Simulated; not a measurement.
# The stack of 1T-SnS2 under 1T-ZrS2, upper layer turned by 180° under a gate, part 2 of 3

Wanted: Fermi level and gate voltage of the stack of 1T-SnS2 under 1T-ZrS2, upper layer turned by 180° as it is charged.

Plane-wave DFT, PBE-D3(BJ), built-in PAW.

So far. Step 2 (Relaxation): The lattice constant a goes from 3.690 to 3.656 Å.

## Step 3: Gated layer, added electrons 0

The slab is cut off from its images along the normal. A charged sheet stands for each gate, the layer takes the opposite charge, and a barrier ahead of the sheet keeps electrons from leaking to it. The uncharged case sets the zero; a dense mesh is needed because few carriers fill a small part of the zone.

The cell differs from the one that the last finished run ended in (c 39.732 → 46.822 Å).

The input, input.yaml:

```yaml
crystal:
  lattice:
    - [3.6555596917, 0.0, 0.0]
    - [-1.8277798458, 3.165807558, 0.0]
    - [0.0, 0.0, 46.821583333]
  atoms:
    - { symbol: S, position: [0.6666666667, 0.3333333333, 0.4057957601] }
    - { symbol: Sn, position: [0.0, 0.0, 0.4375516029] }
    - { symbol: S, position: [0.3333333333, 0.6666666667, 0.469245254] }
    - { symbol: S, position: [0.6666666667, 0.3333333333, 0.5321324149] }
    - { symbol: Zr, position: [0.3333333333, 0.6666666667, 0.5631421229] }
    - { symbol: S, position: [0.0, 0.0, 0.5942042399] }
  periodic: [true, true, false]
  symmetry: { detect: true }
kpoints:
  mp_grid: { grid: [36, 36, 1] }
  band_path:
    path: [[0, 0, 0], [0.5, 0, 0], [0.33333333, 0.33333333, 0], [0, 0, 0]]
    npoints: 16
hamiltonian:
  xc: pbe
  dispersion: d3bj
scf:
  occupations: { method: fermi_dirac, width: 0.05 }
  convergence: { dr2_threshold: 1.0e-10 }
output:
  forces: true
  eigenvalues: true
  dos: { projected: true, e_range: [-3, 3], de: 0.01 }
  write_potential: true
  write_density: true
  volumetric_format: npy
  elf: true
external_charges:
  - { charge: 0, barrier: 10, axis: 3, height: 31.322, sigma: 0.25 }
```

Command:

```bash
dft run input.yaml --threads 4 --pin off --max-ram 6144MiB --backend cpu --events-out ev --progress --plain --runs-dir out
```

Numbers of over 12 decimals in the logs are rounded to 6 here.

Log:

```text
[...]
Crystal: 6 atoms, lattice volume = 541.857 Å³
Basis set: ecut = 420 eV, 10429 PW (Γ), exchange–correlation on 50×50×640 points (8 copies of the dense FFT grid, shifted against one another)
Bands: 31, of which v1, the nominal top of the filled ones, is band 25 counted from 1 (24 counted from 0)
Symmetry: 6 space group operations
[...]
k-points: 127 of 1296 (time reversal used)
[...]
SCF iter   1: F=—  HF=-13823.770847 eV  |F-HF|=—  |Δ(HF+E_count)|=         —  Δρ=7.29e-4  dr2=7.62e-3  ethr=1.77e-3  ⟨swp⟩=17.4  Hψ=34081  notcnv=0
[...]
SCF iter  13: F=-13823.771544 eV  HF=-13823.771544 eV  |F-HF|=4.37e-11  |Δ(HF+E_count)|=  8.00e-11  Δρ=3.58e-8  dr2=1.13e-11  ethr=1.00e-12  ⟨swp⟩=20.5  Hψ=33844  notcnv=0
SCF 1 converged in 13 iterations: F = -13823.771544 eV  dr2 = 1.13e-11
[...]
NSCF: frozen V_eff on 49 k-points
WARN: The output density's exchange-correlation potential varies sharply where the density is thin. Do not read a vacuum level from v_tot or v_xc, or from such a field of the output density. On a cell that repeats whose density bears no net charge and no dipole along the vacuum's axis use v_es (v_loc + v_h of the components); under efield.dipole_correction with no amplitude use v_es + v_field, which holds any externa [...]
SCF converged after 13 iterations
Free energy (F): -13823.771544 eV
[...]
Internal energy: -13823.771543 eV  (E = F + TS)
E sigma→0 (E₀):  -13823.771544 eV
Entropy (-TS):   -0.000001 eV (-0.000 meV/atom)
Fermi energy:    -5.936236 eV
[...]
--- Forces (eV/Å), atoms and charges each counted from 1 ---
  atom   1  S      0.00000000    -0.00000000    -0.00024480
  atom   2  Sn    -0.00000000     0.00000000     0.00013171
  atom   3  S      0.00000000     0.00000000     0.00019501
  atom   4  S      0.00000000    -0.00000000     0.00009506
  atom   5  Zr     0.00000000    -0.00000000    -0.00045456
  atom   6  S      0.00000000     0.00000000    -0.00358762
  external charge   1     0.00000000     0.00000000     0.00386470
  max |Σ_I F_I| component, the external charges' with the atoms': 5.08e-7 eV/Å
--- Band table (eV; the first three rows and the last of 127) ---
  k-point 0: bands = [... 21 lower, -6.8316, -6.8316, -6.4470, -6.4470, -4.7509, -4.7509, -4.2286, -3.7343, ... 2 higher]
  k-point 1: bands = [... 21 lower, -6.8550, -6.8191, -6.5067, -6.4727, -4.7368, -4.7193, -4.1928, -3.7207, ... 2 higher]
  k-point 2: bands = [... 21 lower, -6.8395, -6.7938, -6.6689, -6.5430, -4.7066, -4.6314, -4.0985, -3.6818, ... 2 higher]
  k-point 126: bands = [... 21 lower, -8.2573, -8.1216, -7.3280, -7.3018, -4.1280, -4.0057, -3.2761, -3.2448, ... 2 higher]
```

It took 89 s on 4 threads of Intel Xeon 6975P-C (Granite Rapids), shared host; peak memory 1.9 GiB; 4.2 min of CPU time.

Numbers from this step:

```yaml
gap_along_the_path: 1.062 eV
smallest_direct_gap_along_the_path: 1.610 eV
gap_the_smaller_of_path_and_mesh: 1.062 eV
potential_beyond_the_upper_barrier_and_gate_less_the_barrier_from_the_fermi_level: 5.908 eV
```

Running mean over a fixed 2.8 Å (it still follows the layers) of the planar mean; beyond a gate it holds the 10 eV model barrier. Table of electron's electrostatic potential energy less the Fermi level by z:

```csv
z (Å),electron's electrostatic potential energy less the Fermi level (eV)
4,5.96
5,5.96
6,5.96
7,5.96
8,5.96
9,5.96
10,5.96
11,5.96
12,5.96
13,5.96
14,5.96
15,5.96
16,5.93
17,5.27
18,1.68
19,-1.93
20,-4.13
21,-4.12
22,-1.92
23,0.900
24,0.641
25,-4.29
26,-8.26
27,-7.86
28,-2.45
29,2.40
30,6.03
31,9.74
32,13.3
33,15.8
34,15.9
35,15.9
36,15.9
37,15.9
38,15.9
39,15.9
40,15.9
41,15.9
42,15.9
43,15.9
```

The density of states has structure finer than the step of the table below, so its rows give means over 0.1 eV, whole bins alone (the curve runs from -3 to 2.54 eV). Peaks (eV: height): -2.80: 10.2, -2.56: 16.7, -1.73: 10.3, -1.49: 11.3, -1.37: 10.4, -1.28: 18.1, -1.07: 13.9.

The density of states by energy, zero at the Fermi level of the run, which the smearing sets inside the gap; means over each step:

energy (eV), density of states (states/eV a cell) and a bar:
```
     -2.9        5.8 #################
     -2.8        8.0 #######################
     -2.7        3.3 ##########
     -2.6        9.6 ###########################
     -2.5        7.2 #####################
     -2.4        4.5 #############
     -2.3        2.8 ########
     -2.2        2.5 #######
     -2.1        2.7 ########
     -2.0        3.0 #########
     -1.9        3.9 ###########
     -1.8        6.4 ##################
     -1.7        6.5 ###################
     -1.6        6.0 #################
     -1.5        9.3 ##########################
     -1.4        6.4 ##################
     -1.3        7.9 #######################
     -1.2        7.3 #####################
     -1.1       10.5 ##############################
     -1.0        4.8 ##############
     -0.9        4.2 ############
     -0.8        3.3 ##########
     -0.7        2.8 ########
     -0.6        0.3 #
     -0.5        0.1 
     -0.4        0.0 
     -0.3        0.0 
     -0.2        0.0 
     -0.1        0.0 
      0.0        0.0 
      0.1        0.0 
      0.2        0.0 
      0.3        0.0 
      0.4        0.0 
      0.5        0.0 
      0.6        0.9 ##
      0.7        1.1 ###
      0.8        1.2 ###
      0.9        1.7 #####
      1.0        2.2 ######
      1.1        2.5 #######
      1.2        3.2 #########
      1.3        3.8 ###########
      1.4        3.2 #########
      1.5        3.6 ##########
      1.6        3.3 #########
      1.7        3.3 ##########
      1.8        4.6 #############
      1.9        4.4 #############
      2.0        1.7 #####
      2.1        2.8 ########
      2.2        3.6 ##########
      2.3        2.1 ######
      2.4        2.3 #######
```

Projected DOS per atom over height of the atomic layer and energy from the Fermi level. Layers: S Sn S S Zr S from below.

Ten even steps from '0' (0.00 states/eV) to '9' (2.90 states/eV), each cell a mean:
```
000050
121030
222040
121040
110060
010050
000030
000010
000000
000000
000000
000000
000101
303202
909302
707413
505515
302414
101202
201214
412635
212556
```
Columns: height of the atomic layer (Å) from 19 to 27.8 (not evenly spaced); rows upwards: energy from the Fermi level (eV) from -2.98 to 2.52.

Electronic bands along the path, in eV, zero at the Fermi level of the run, which the smearing sets inside the gap:

```csv
point,band 22,band 23,band 24,band 25,band 26,band 27,band 28,band 29
Γ,-0.90,-0.90,-0.51,-0.51,1.19,1.19,1.71,2.20
halfway,-1.42,-1.37,-0.89,-0.87,1.00,1.81,2.36,2.77
M,-1.73,-1.46,-1.30,-1.06,0.55,0.90,2.93,3.24
halfway,-2.33,-1.84,-1.47,-1.22,1.27,1.58,2.85,2.94
K,-2.32,-2.19,-1.39,-1.37,1.81,1.93,2.66,2.69
halfway,-1.96,-1.64,-1.13,-0.93,1.59,1.88,2.11,3.06
Γ,-0.90,-0.90,-0.51,-0.51,1.19,1.19,1.71,2.20
```

Valence density in the ca plane at fractional y = 0.000, with atoms of Sn and S within 0.2 Å of it. It is the smooth field of the valence electrons, not physical close to the nuclei.

Values in units of 1e0 e/Å³, 6 rows by 16 columns, each cell a mean:
```
0.0 0.0 0.0 0.0 0.0 0.0 0.0 0.2 3.9 3.2 0.1 0.0 0.0 0.1 0.1 0.8
0.0 0.0 0.0 0.0 0.0 0.0 0.1 0.2 0.5 0.4 0.2 0.0 0.1 0.2 0.2 0.4
0.0 0.0 0.0 0.0 0.0 0.0 0.1 0.3 0.2 0.2 0.3 0.1 0.1 0.4 0.4 0.2
0.0 0.0 0.0 0.0 0.0 0.0 0.1 0.3 0.2 0.2 0.3 0.1 0.1 0.4 0.3 0.2
0.0 0.0 0.0 0.0 0.0 0.0 0.0 0.2 0.9 0.8 0.2 0.0 0.1 0.1 0.1 0.5
0.0 0.0 0.0 0.0 0.0 0.0 0.0 0.2 5.8 4.7 0.1 0.0 0.0 0.0 0.1 0.8
```
Columns run along c (16.0 Å, from fractional 0.25 to 0.59 of the cell), rows up along a (3.7 Å). Atoms in or near the plane, at fractional coordinates: Sn at (0.44, 0.00).

Electrostatic potential energy in the ca plane at fractional y = 0.000, with atoms of Sn and S within 0.2 Å of it. With pseudopotentials it is smooth inside the atoms' cores, unlike the true potential.

Values in eV, 6 rows by 16 columns, each cell a mean:
```
  0   0   0   0   0   0  -1  -6 -13 -14  -5  -1  -1  -2  -4 -16
  0   0   0   0   0   0  -1  -5 -14 -13  -4  -1  -1  -4  -8  -9
  0   0   0   0   0   0  -2  -6  -5  -5  -6  -2  -3  -8 -14 -10
  0   0   0   0   0   0  -2  -6  -6  -6  -6  -2  -2  -7 -12  -9
  0   0   0   0   0   0  -1  -5 -17 -16  -4  -1  -1  -3  -6 -11
  0   0   0   0   0   0  -1  -7 -10 -11  -6  -1  -1  -2  -3 -17
```
Columns run along c (16.0 Å, from fractional 0.25 to 0.59 of the cell; values clipped at the 3rd and 97th percentile), rows up along a (3.7 Å). Atoms in or near the plane, at fractional coordinates: Sn at (0.44, 0.00).

ELF in the ca plane at fractional y = 0.000, with atoms of Sn and S within 0.2 Å of it. It is the smooth field of the valence electrons, not physical close to the nuclei.

Ten even steps from '0' (0.00) to '9' (0.84), each cell a mean:
```
00000000000000000000122000221000000000014896
00000000000000000012333212333210000122112699
00000000000000001245654322356541003566311269
00000000000000013578875322578872016898421124
00000000000000024789886312588983027999522101
00000000000000014688886312578873016998521112
00000000000000002467765322467752014787411147
00000000000000000123443222344320001344211489
00000000000000000001222101222100000011113798
00000000000000000000122000221000000000015894
```
Columns run along c (16.0 Å, from fractional 0.25 to 0.59 of the cell), rows up along a (3.7 Å). Atoms in or near the plane, at fractional coordinates: Sn at (0.44, 0.00).

The gap, the smaller of path and mesh, is 1.062 eV.

## Step 4: Gated layer, added electrons 3×10¹³ per cm²

Changes to input.yaml since step 3:

```diff
@@ -14,2 +14,3 @@
   symmetry: { detect: true }
+total_charge: -0.034718
 kpoints:
@@ -28,3 +29,2 @@
   eigenvalues: true
-  dos: { projected: true, e_range: [-3, 3], de: 0.01 }
   write_potential: true
@@ -32,4 +32,4 @@
   volumetric_format: npy
-  elf: true
 external_charges:
   - { charge: 0, barrier: 10, axis: 3, height: 31.322, sigma: 0.25 }
+  - { charge: 0.034718, axis: 3, height: 32.822, sigma: 0.5 }
```

Log:

```text
[...]
Crystal: 6 atoms, lattice volume = 541.857 Å³
Basis set: ecut = 420 eV, 10429 PW (Γ), exchange–correlation on 50×50×640 points (8 copies of the dense FFT grid, shifted against one another)
Bands: 32, of which v1, the nominal top of the filled ones, is band 25 counted from 1 (24 counted from 0)
Symmetry: 6 space group operations
[...]
k-points: 127 of 1296 (time reversal used)
[...]
SCF iter   1: F=—  HF=-13825.251344 eV  |F-HF|=—  |Δ(HF+E_count)|=         —  Δρ=2.33e-2  dr2=4.56e0  ethr=3.10e-3  ⟨swp⟩=17.6  Hψ=33772  notcnv=0  defer=2
[...]
SCF iter  15: F=-13823.923661 eV  HF=-13823.923661 eV  |F-HF|=1.42e-10  |Δ(HF+E_count)|=  9.70e-10  Δρ=3.65e-8  dr2=3.64e-11  ethr=1.00e-12  ⟨swp⟩=25.3  Hψ=36459  notcnv=0
SCF 1 converged in 15 iterations: F = -13823.923661 eV  dr2 = 3.64e-11
[...]
SCF converged after 15 iterations
Free energy (F): -13823.923661 eV
[...]
Internal energy: -13823.919464 eV  (E = F + TS)
E sigma→0 (E₀):  -13823.921563 eV
Entropy (-TS):   -0.004197 eV (-0.699 meV/atom)
Fermi energy:    -4.315250 eV
[...]
--- Forces (eV/Å), atoms and charges each counted from 1 ---
  atom   1  S      0.00000000    -0.00000000     0.00368213
  atom   2  Sn    -0.00000000     0.00000000    -0.00973120
  atom   3  S     -0.00000000     0.00000000     0.00899501
  atom   4  S      0.00000000    -0.00000000     0.02176630
  atom   5  Zr    -0.00000000    -0.00000000    -0.12526660
  atom   6  S     -0.00000000     0.00000000     0.10451933
  external charge   1     0.00000000     0.00000000     0.00545833
  external charge   2     0.00000000     0.00000000    -0.00942245
  max |Σ_I F_I| component, the external charges' with the atoms': 8.53e-7 eV/Å
--- Band table (eV; the first three rows and the last of 127) ---
  k-point 0: bands = [... 21 lower, -5.6918, -5.6918, -5.3956, -5.3956, -3.6820, -3.6820, -3.1100, -2.6675, ... 3 higher]
  k-point 1: bands = [... 21 lower, -5.7212, -5.6797, -5.4549, -5.4208, -3.6682, -3.6507, -3.0752, -2.6530, ... 3 higher]
  k-point 2: bands = [... 21 lower, -5.7557, -5.6564, -5.6162, -5.4885, -3.6388, -3.5634, -2.9838, -2.6113, ... 3 higher]
  k-point 126: bands = [... 21 lower, -7.2565, -7.0669, -6.1929, -6.1761, -2.9912, -2.9377, -2.2129, -2.1886, ... 3 higher]
```

Wall time 1.8 min (4 threads); peak memory 1.9 GiB.

Numbers from this step:

| Quantity | Value |
| --- | --- |
| energy at zero smearing | -13823.9216 eV |
| potential beyond the upper barrier and gate, less the barrier, from the Fermi level | 3.144 eV |

The electronic bands at the labelled points (eV, zero at the Fermi level):

```csv
point,band 22,band 23,band 24,band 25,band 26,band 27,band 28,band 29
Γ,-1.38,-1.38,-1.08,-1.08,0.63,0.63,1.21,1.65
halfway,-1.94,-1.93,-1.46,-1.35,0.44,1.33,1.81,2.20
M,-2.31,-2.02,-1.79,-1.54,0.00,0.40,2.38,2.69
halfway,-2.90,-2.41,-1.95,-1.71,0.72,1.09,2.30,2.38
K,-2.94,-2.75,-1.88,-1.86,1.32,1.38,2.10,2.13
halfway,-2.48,-2.13,-1.64,-1.48,1.03,1.32,1.63,2.50
Γ,-1.38,-1.38,-1.08,-1.08,0.63,0.63,1.21,1.65
```

Force by atom:

```csv
atom,x (eV/Å),y (eV/Å),z (eV/Å),size
S1,0.000,0.000,0.004,0.004
Sn2,0.000,0.000,-0.010,0.010
S3,0.000,0.000,0.009,0.009
S4,0.000,0.000,0.022,0.022
Zr5,0.000,0.000,-0.125,0.125
S6,0.000,0.000,0.105,0.105
```

Against the uncharged case this takes +2.76 V.

## Step 5: Gated layer, added electrons -3×10¹³ per cm²

Changes to input.yaml since step 4:

```diff
@@ -14,3 +14,3 @@
   symmetry: { detect: true }
-total_charge: -0.034718
+total_charge: 0.034718
 kpoints:
@@ -34,2 +34,2 @@
   - { charge: 0, barrier: 10, axis: 3, height: 31.322, sigma: 0.25 }
-  - { charge: 0.034718, axis: 3, height: 32.822, sigma: 0.5 }
+  - { charge: -0.034718, axis: 3, height: 32.822, sigma: 0.5 }
```

Log:

```text
[...]
Crystal: 6 atoms, lattice volume = 541.857 Å³
Basis set: ecut = 420 eV, 10429 PW (Γ), exchange–correlation on 50×50×640 points (8 copies of the dense FFT grid, shifted against one another)
Bands: 31, of which v1, the nominal top of the filled ones, is band 25 counted from 1 (24 counted from 0)
Symmetry: 6 space group operations
[...]
k-points: 127 of 1296 (time reversal used)
[...]
--- Band table (eV; the first three rows and the last of 127) ---
  k-point 0: bands = [... 21 lower, -7.9735, -7.9735, -7.5301, -7.5301, -5.8291, -5.8291, -5.3555, -4.8087, ... 2 higher]
  k-point 1: bands = [... 21 lower, -7.9730, -7.9610, -7.5897, -7.5559, -5.8151, -5.7976, -5.3191, -4.7956, ... 2 higher]
  k-point 2: bands = [... 21 lower, -7.9350, -7.9284, -7.7510, -7.6266, -5.7848, -5.7098, -5.2233, -4.7581, ... 2 higher]
  k-point 126: bands = [... 21 lower, -9.2846, -9.2016, -8.4664, -8.4334, -5.2673, -5.0823, -4.3527, -4.3142, ... 2 higher]
[key lines of the parts left out:]
SCF converged after 16 iterations
Free energy (F): -13823.513133 eV
Fermi energy:    -7.581280 eV
```

Wall time 2.6 min (4 threads); peak memory 1.9 GiB; 5.4 min of CPU time.

Against the uncharged case this takes -2.79 V.

## Step 6: Gated layer, added electrons 8×10¹³ per cm²

Changes to input.yaml since step 5:

```diff
@@ -14,3 +14,3 @@
   symmetry: { detect: true }
-total_charge: 0.034718
+total_charge: -0.092582
 kpoints:
@@ -34,2 +34,2 @@
   - { charge: 0, barrier: 10, axis: 3, height: 31.322, sigma: 0.25 }
-  - { charge: -0.034718, axis: 3, height: 32.822, sigma: 0.5 }
+  - { charge: 0.092582, axis: 3, height: 32.822, sigma: 0.5 }
```

Log:

```text
[...]
Crystal: 6 atoms, lattice volume = 541.857 Å³
Basis set: ecut = 420 eV, 10429 PW (Γ), exchange–correlation on 50×50×640 points (8 copies of the dense FFT grid, shifted against one another)
Bands: 32, of which v1, the nominal top of the filled ones, is band 25 counted from 1 (24 counted from 0)
Symmetry: 6 space group operations
[...]
k-points: 127 of 1296 (time reversal used)
[...]
--- Band table (eV; the first three rows and the last of 127) ---
  k-point 0: bands = [... 21 lower, -3.8522, -3.8522, -3.6495, -3.6495, -1.9047, -1.9047, -1.3059, -0.9023, ... 3 higher]
  k-point 1: bands = [... 21 lower, -3.8840, -3.8412, -3.7079, -3.6733, -1.8916, -1.8739, -1.2733, -0.8860, ... 3 higher]
  k-point 2: bands = [... 21 lower, -3.9560, -3.8665, -3.8257, -3.7321, -1.8639, -1.7877, -1.1879, -0.8392, ... 3 higher]
  k-point 126: bands = [... 21 lower, -5.5076, -5.3214, -4.3559, -4.3471, -1.1625, -1.1535, -0.4481, -0.4356, ... 3 higher]
[key lines of the parts left out:]
SCF converged after 15 iterations
Free energy (F): -13824.014547 eV
Fermi energy:    -2.473475 eV
```

The job ended after 2.6 min (4 threads; peak memory 2 GiB).

Against the uncharged case this takes +6.45 V.

## Step 7: Gated layer, added electrons -8×10¹³ per cm²

Changes to input.yaml since step 6:

```diff
@@ -14,3 +14,3 @@
   symmetry: { detect: true }
-total_charge: -0.092582
+total_charge: 0.092582
 kpoints:
@@ -34,2 +34,2 @@
   - { charge: 0, barrier: 10, axis: 3, height: 31.322, sigma: 0.25 }
-  - { charge: 0.092582, axis: 3, height: 32.822, sigma: 0.5 }
+  - { charge: -0.092582, axis: 3, height: 32.822, sigma: 0.5 }
```

Log:

```text
[...]
Crystal: 6 atoms, lattice volume = 541.857 Å³
Basis set: ecut = 420 eV, 10429 PW (Γ), exchange–correlation on 50×50×640 points (8 copies of the dense FFT grid, shifted against one another)
Bands: 31, of which v1, the nominal top of the filled ones, is band 25 counted from 1 (24 counted from 0)
Symmetry: 6 space group operations
[...]
k-points: 127 of 1296 (time reversal used)
[...]
--- Band table (eV; the first three rows and the last of 127) ---
  k-point 0: bands = [... 21 lower, -9.8951, -9.8261, -9.3491, -9.3491, -7.6406, -7.6406, -7.2581, -6.6122, ... 2 higher]
  k-point 1: bands = [... 21 lower, -9.8824, -9.8016, -9.4082, -9.3748, -7.6268, -7.6092, -7.2211, -6.5995, ... 2 higher]
  k-point 2: bands = [... 21 lower, -9.8558, -9.7516, -9.5679, -9.4457, -7.5967, -7.5217, -7.1241, -6.5630, ... 2 higher]
  k-point 126: bands = [... 21 lower, -11.0179, -11.0169, -10.3816, -10.3337, -7.1849, -6.8919, -6.1640, -6.1129, ... 2 higher]
[key lines of the parts left out:]
SCF converged after 17 iterations
Free energy (F): -13822.915779 eV
Fermi energy:    -9.469245 eV
```

Run time: 1.7 min. Hardware: 4 threads; peak memory 1.9 GiB; 5.8 min of CPU time.

Against the uncharged case this takes -6.60 V.

(Continued in part 3 of 3.)

[Logs are printed without paths, hosts, clocks, repeated set-up lines and the standing remarks that a program may print on its own settings, such as how far it seeks lower states.]

[Hosts, paths, dates, database ids (printed as entryN), source tags and the programs' standing remarks are cut or masked in the printed files.]

[Maps of the electrostatic potential energy from the program leave out the sawtooth potential of an applied field or a dipole correction, so their vacuum need not be flat; planar profiles and work functions include it.]
